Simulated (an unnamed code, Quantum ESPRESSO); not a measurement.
# Ballistic transmission: Sn chain with a S atom on top of one atom, part 3 of 4

Aim: the zero-bias transmission with pwcond for this junction: Sn chain with a S atom on top of one atom.

Quantum ESPRESSO 7.5; plane-wave DFT, PBE, GBRV ultrasoft pseudopotentials; cross-check by the unnamed code with PAW datasets.

So far. Step 2 (Ground state): The run needed 22 iterations to bring the estimated error under 1e-07 Ry; the largest force on any atom, held or free, is 2.60 eV/Å. Step 3 (The open system): At no point does T exceed the number of channels.

## 4. The open system, with ewind = 2.0 and epsproj = 0.001

Level of this step: transmission by pwcond, lead and junction from one cell; plane-wave DFT, PBE, GBRV ultrasoft pseudopotentials (Quantum ESPRESSO).

A sensitivity test on the input.

Contents of cond.w.in:

```
&inputcond
  outdir = './out'
  prefixt = 'scf'
  tran_file = 'cond.w.dat'
  bdl = 0.7333333333
  bds = 4.0333333333
  ikind = 1
  ewind = 2.0
  epsproj = 0.001
  nz1 = 7
  energy0 = 2.0
  denergy = -0.1
/
1
  0.00000000 0.00000000 1.00000000
41
```

Command:

```bash
$ OMP_NUM_THREADS=1 mpirun -n 2 pwcond.x -in cond.w.in > cond.w.out
```

Log:

```text
[banner, memory and clock lines left out]
Program PWCOND v.7.5 starts
[citation notice left out]

[...]
./out/scf.save/

[...]
negative rho (up, down):  4.913E-06 0.000E+00
     Reading collected, re-writing distributed wavefunctions

===== INPUT FILE containing all the regions =====

     GEOMETRY:

     lattice parameter (alat)  =      14.1729  a.u.
     the volume                =   11482.7129 (a.u.)^3
     the cross section         =     200.8724 (a.u.)^2
     l of the unit cell        =       4.0333 (alat)
     number of atoms/cell      =           12
     number of atomic types    =            2

     crystal axes: (cart. coord. in units of alat)
               a(1) = (  1.0000  0.0000  0.0000 )
               a(2) = (  0.0000  1.0000  0.0000 )
               a(3) = (  0.0000  0.0000  4.0333 )

   Cartesian axes

     site n.     atom                  positions (alat units)
          1        Sn     tau(  1)=(  0.5000  0.5000  4.0333  )
          2        Sn     tau(  2)=(  0.5000  0.5000  0.3667  )
          3        Sn     tau(  3)=(  0.5000  0.5000  0.7333  )
          4        Sn     tau(  4)=(  0.5000  0.5000  1.1000  )
          5        Sn     tau(  5)=(  0.5000  0.5000  1.4667  )
          6        Sn     tau(  6)=(  0.5000  0.5000  1.8333  )
          7        S      tau(  7)=(  0.7959  0.5000  1.8333  )
          8        Sn     tau(  8)=(  0.5000  0.5000  2.2000  )
          9        Sn     tau(  9)=(  0.5000  0.5000  2.5667  )
         10        Sn     tau( 10)=(  0.5000  0.5000  2.9333  )
         11        Sn     tau( 11)=(  0.5000  0.5000  3.3000  )
         12        Sn     tau( 12)=(  0.5000  0.5000  3.6667  )

     nr1s                      =           54
     nr2s                      =           54
     nr3s                      =          216
     nr1sx                     =           54
     nr2sx                     =           54
     nr3sx                     =          216
     nr1                       =           60
     nr2                       =           60
     nr3                       =          240
     nr1x                      =           60
     nr2x                      =           60
     nr3x                      =          240

 _______________________________
  Radii of nonlocal spheres:

     type       ibeta     ang. mom.          radius (alat units)
       Sn         1         0                    0.1476
       Sn         2         0                    0.1476
       Sn         3         1                    0.1476
       Sn         4         1                    0.1476
       Sn         5         2                    0.1476
       Sn         6         2                    0.1476
       S          1         0                    0.1064
       S          2         0                    0.1064
       S          3         1                    0.1064
       S          4         1                    0.1064
       S          5         2                    0.1064
       S          6         2                    0.1064
----- General information -----

--- T calc. with identical leads (ikind=1) ---

     nrx                       =           54
     nry                       =           54
     nz1                       =            7

     energy0               =         2.0E+00
     denergy               =        -1.0E-01
     nenergy               =         41
     ecut2d                =         3.4E+01
     ewind                 =         2.0E+00
     epsproj               =         1.0E-03

     number of k_|| points=    1
                       cryst. coord.
        k(    1) = (   0.0000000   0.0000000), wk =   1.0000000
----- Information about left/right lead -----

     nocros                   =           18
     noins                    =           18
     norb                     =           54
     norbf                    =          198
     nrz                      =           39

      iorb      type   ibeta   ang. mom.   m       position (alat)
        1        1       1        0        1   taunew(   1)=(  0.5000  0.5000  0.0000)
        2        1       2        0        1   taunew(   2)=(  0.5000  0.5000  0.0000)
[...]
54        1       6        2        5   taunew(  54)=(  0.5000  0.5000  0.7333)
    k slab    z(k)  z(k+1)     crossing(iorb=1,norb)
    1   0.0000 0.0188 0.0188   111111111111111111000000000000000000000000000000000000
    2   0.0188 0.0376 0.0188   111111111111111111000000000000000000000000000000000000
[...]
39   0.7145 0.7333 0.0188   000000000000000000000000000000000000111111111111111111
----- Information about scattering region -----

     noins                    =          162
     norb                     =          198
     norbf                    =          198
     nrz                      =          177

      iorb      type   ibeta   ang. mom.   m       position (alat)
        1        1       1        0        1   taunew(   1)=(  0.5000  0.5000  0.0000)
        2        1       2        0        1   taunew(   2)=(  0.5000  0.5000  0.0000)
[...]
198        1       6        2        5   taunew( 198)=(  0.5000  0.5000  3.3000)
 ngper, shell number =          545          70
 ngper, n2d =          545          81
---  E-Ef =    2.0000000  k =    0.0000000   0.0000000
---  ie =          1  ik =          1
 Nchannels of the left tip =            3
 Right moving states:
   k1(2pi/a)   k2(2pi/a)   E-Ef (eV)
  -0.2575571   0.0000312   2.0000000
  -0.2605856   0.0000368   2.0000000
   0.3680374   0.0000231   2.0000000
 Left moving states:
   k1(2pi/a)   k2(2pi/a)   E-Ef (eV)
   0.2575571   0.0000312   2.0000000
   0.2605856   0.0000368   2.0000000
  -0.3680374   0.0000231   2.0000000

 to transmit
 Band j to band i transmissions and reflections:
    j         i     |T_ij|^2    |R_ij|^2

    1 -->     1     0.01806     0.84294
    1 -->     2     0.00000     0.00000
    1 -->     3     0.08165     0.05735
   Total T_j, R_j =    0.09971  0.90029

    2 -->     1     0.00000     0.00000
    2 -->     2     0.96935     0.03065
    2 -->     3     0.00000     0.00000
   Total T_j, R_j =    0.96935  0.03065

    3 -->     1     0.07930     0.05735
    3 -->     2     0.00000     0.00000
    3 -->     3     0.85808     0.00528
   Total T_j, R_j =    0.93738  0.06262

E-Ef(ev), T(x2 spins) =    2.0000000   4.0128800
---  E-Ef =    1.9000000  k =    0.0000000   0.0000000
---  ie =          2  ik =          1
 Nchannels of the left tip =            3
 Right moving states:
   k1(2pi/a)   k2(2pi/a)   E-Ef (eV)
  -0.2729431   0.0000315   1.9000000
  -0.2759625   0.0000372   1.9000000
   0.3614175   0.0000231   1.9000000
 Left moving states:
   k1(2pi/a)   k2(2pi/a)   E-Ef (eV)
   0.2729432   0.0000315   1.9000000
   0.2759625   0.0000372   1.9000000
  -0.3614175   0.0000231   1.9000000

 to transmit
 Band j to band i transmissions and reflections:
    j         i     |T_ij|^2    |R_ij|^2

    1 -->     1     0.01903     0.83789
    1 -->     2     0.00000     0.00000
    1 -->     3     0.08482     0.05826
   Total T_j, R_j =    0.10386  0.89614

    2 -->     1     0.00000     0.00000
    2 -->     2     0.95840     0.04160
    2 -->     3     0.00000     0.00000
   Total T_j, R_j =    0.95840  0.04160

    3 -->     1     0.08238     0.05825
    3 -->     2     0.00000     0.00000
    3 -->     3     0.85388     0.00549
   Total T_j, R_j =    0.93626  0.06374

E-Ef(ev), T(x2 spins) =    1.9000000   3.9970495
---  E-Ef =    1.8000000  k =    0.0000000   0.0000000
---  ie =          3  ik =          1
 Nchannels of the left tip =            3
 Right moving states:
   k1(2pi/a)   k2(2pi/a)   E-Ef (eV)
  -0.2883628   0.0000318   1.8000000
  -0.2913820   0.0000375   1.8000000
   0.3547744   0.0000231   1.8000000
 Left moving states:
   k1(2pi/a)   k2(2pi/a)   E-Ef (eV)
   0.2883629   0.0000318   1.8000000
   0.2913820   0.0000375   1.8000000
  -0.3547744   0.0000231   1.8000000

 to transmit
 Band j to band i transmissions and reflections:
    j         i     |T_ij|^2    |R_ij|^2

    1 -->     1     0.02007     0.83347
    1 -->     2     0.00000     0.00000
    1 -->     3     0.08768     0.05878
   Total T_j, R_j =    0.10776  0.89224

    2 -->     1     0.00000     0.00000
    2 -->     2     0.94521     0.05479
    2 -->     3     0.00000     0.00000
   Total T_j, R_j =    0.94521  0.05479

    3 -->     1     0.08617     0.05877
    3 -->     2     0.00000     0.00000
    3 -->     3     0.84947     0.00559
   Total T_j, R_j =    0.93564  0.06436

E-Ef(ev), T(x2 spins) =    1.8000000   3.9772229
[... further energies and points left out ...]
---  E-Ef =   -1.8000000  k =    0.0000000   0.0000000
---  ie =         39  ik =          1
 Nchannels of the left tip =            1
 Right moving states:
   k1(2pi/a)   k2(2pi/a)   E-Ef (eV)
   0.0912554   0.0000223  -1.8000000
 Left moving states:
   k1(2pi/a)   k2(2pi/a)   E-Ef (eV)
  -0.0912554   0.0000223  -1.8000000

 to transmit
 Band j to band i transmissions and reflections:
    j         i     |T_ij|^2    |R_ij|^2

    1 -->     1     0.15219     0.84781
   Total T_j, R_j =    0.15219  0.84781

E-Ef(ev), T(x2 spins) =   -1.8000000   0.3043854
---  E-Ef =   -1.9000000  k =    0.0000000   0.0000000
---  ie =         40  ik =          1
 Nchannels of the left tip =            1
 Right moving states:
   k1(2pi/a)   k2(2pi/a)   E-Ef (eV)
   0.0827765   0.0000222  -1.9000000
 Left moving states:
   k1(2pi/a)   k2(2pi/a)   E-Ef (eV)
  -0.0827765   0.0000222  -1.9000000

 to transmit
 Band j to band i transmissions and reflections:
    j         i     |T_ij|^2    |R_ij|^2

    1 -->     1     0.18705     0.81295
   Total T_j, R_j =    0.18705  0.81295

E-Ef(ev), T(x2 spins) =   -1.9000000   0.3740975
---  E-Ef =   -2.0000000  k =    0.0000000   0.0000000
---  ie =         41  ik =          1
 Nchannels of the left tip =            1
 Right moving states:
   k1(2pi/a)   k2(2pi/a)   E-Ef (eV)
   0.0741432   0.0000222  -2.0000000
 Left moving states:
   k1(2pi/a)   k2(2pi/a)   E-Ef (eV)
  -0.0741432   0.0000222  -2.0000000

 to transmit
 Band j to band i transmissions and reflections:
    j         i     |T_ij|^2    |R_ij|^2

    1 -->     1     0.18061     0.81939
   Total T_j, R_j =    0.18061  0.81939

E-Ef(ev), T(x2 spins) =   -2.0000000   0.3612111
   T_tot     2.00000      0.40129E+01
   T_tot     1.90000      0.39970E+01
   T_tot     1.80000      0.39772E+01
   T_tot     1.70000      0.39536E+01
   T_tot     1.60000      0.39254E+01
   T_tot     1.50000      0.17805E+01
   T_tot     1.40000      0.38419E+01
   T_tot     1.30000      0.37773E+01
   T_tot     1.20000      0.36896E+01
   T_tot     1.10000      0.35797E+01
   T_tot     1.00000      0.34567E+01
   T_tot     0.90000      0.33358E+01
   T_tot     0.80000      0.32334E+01
   T_tot     0.70000      0.31634E+01
   T_tot     0.60000      0.30440E+01
   T_tot     0.50000      0.28815E+01
   T_tot     0.40000      0.29807E+01
   T_tot     0.30000      0.29895E+01
   T_tot     0.20000      0.29620E+01
   T_tot     0.10000      0.28832E+01
   T_tot    -0.00000      0.27524E+01
   T_tot    -0.10000      0.25989E+01
   T_tot    -0.20000      0.24565E+01
   T_tot    -0.30000      0.23384E+01
   T_tot    -0.40000      0.22466E+01
   T_tot    -0.50000      0.21798E+01
   T_tot    -0.60000      0.21279E+01
   T_tot    -0.70000      0.20623E+01
   T_tot    -0.80000      0.19277E+01
   T_tot    -0.90000      0.18014E+01
   T_tot    -1.00000      0.16855E+01
   T_tot    -1.10000      0.15013E+01
   T_tot    -1.20000      0.12073E+01
   T_tot    -1.30000      0.78132E+00
   T_tot    -1.40000      0.31323E+00
   T_tot    -1.50000      0.30076E-01
   T_tot    -1.60000      0.29092E-01
   T_tot    -1.70000      0.16922E+00
   T_tot    -1.80000      0.30439E+00
   T_tot    -1.90000      0.37410E+00
   T_tot    -2.00000      0.36121E+00

[...]
```

The changed values were drawn from a wide range, not chosen for quality; the comparison shows what they did here together.

Beside the run it was changed from:

```
                                  quantity  this run  unchanged run  difference
 transmission at the Fermi level, one spin     1.376          1.389      -0.013
lead channels at the Fermi level, one spin         3              3           0
```

Over all energies T moves by up to 0.71, at 1.5 eV, where the two runs count unlike lead channels.

The physical values in this table move by up to 0.91 %.

(Continued in part 4 of 4.)

[Logs are printed without paths, hosts, clocks, repeated set-up lines and the standing remarks that a program may print on its own settings, such as how far it seeks lower states.]

[Hosts, paths, dates, database ids (printed as entryN), source tags and the programs' standing remarks are cut or masked in the printed files.]

[Maps of the electrostatic potential energy from the unnamed code leave out the sawtooth potential of an applied field or a dipole correction, so their vacuum need not be flat; planar profiles and work functions include it.]
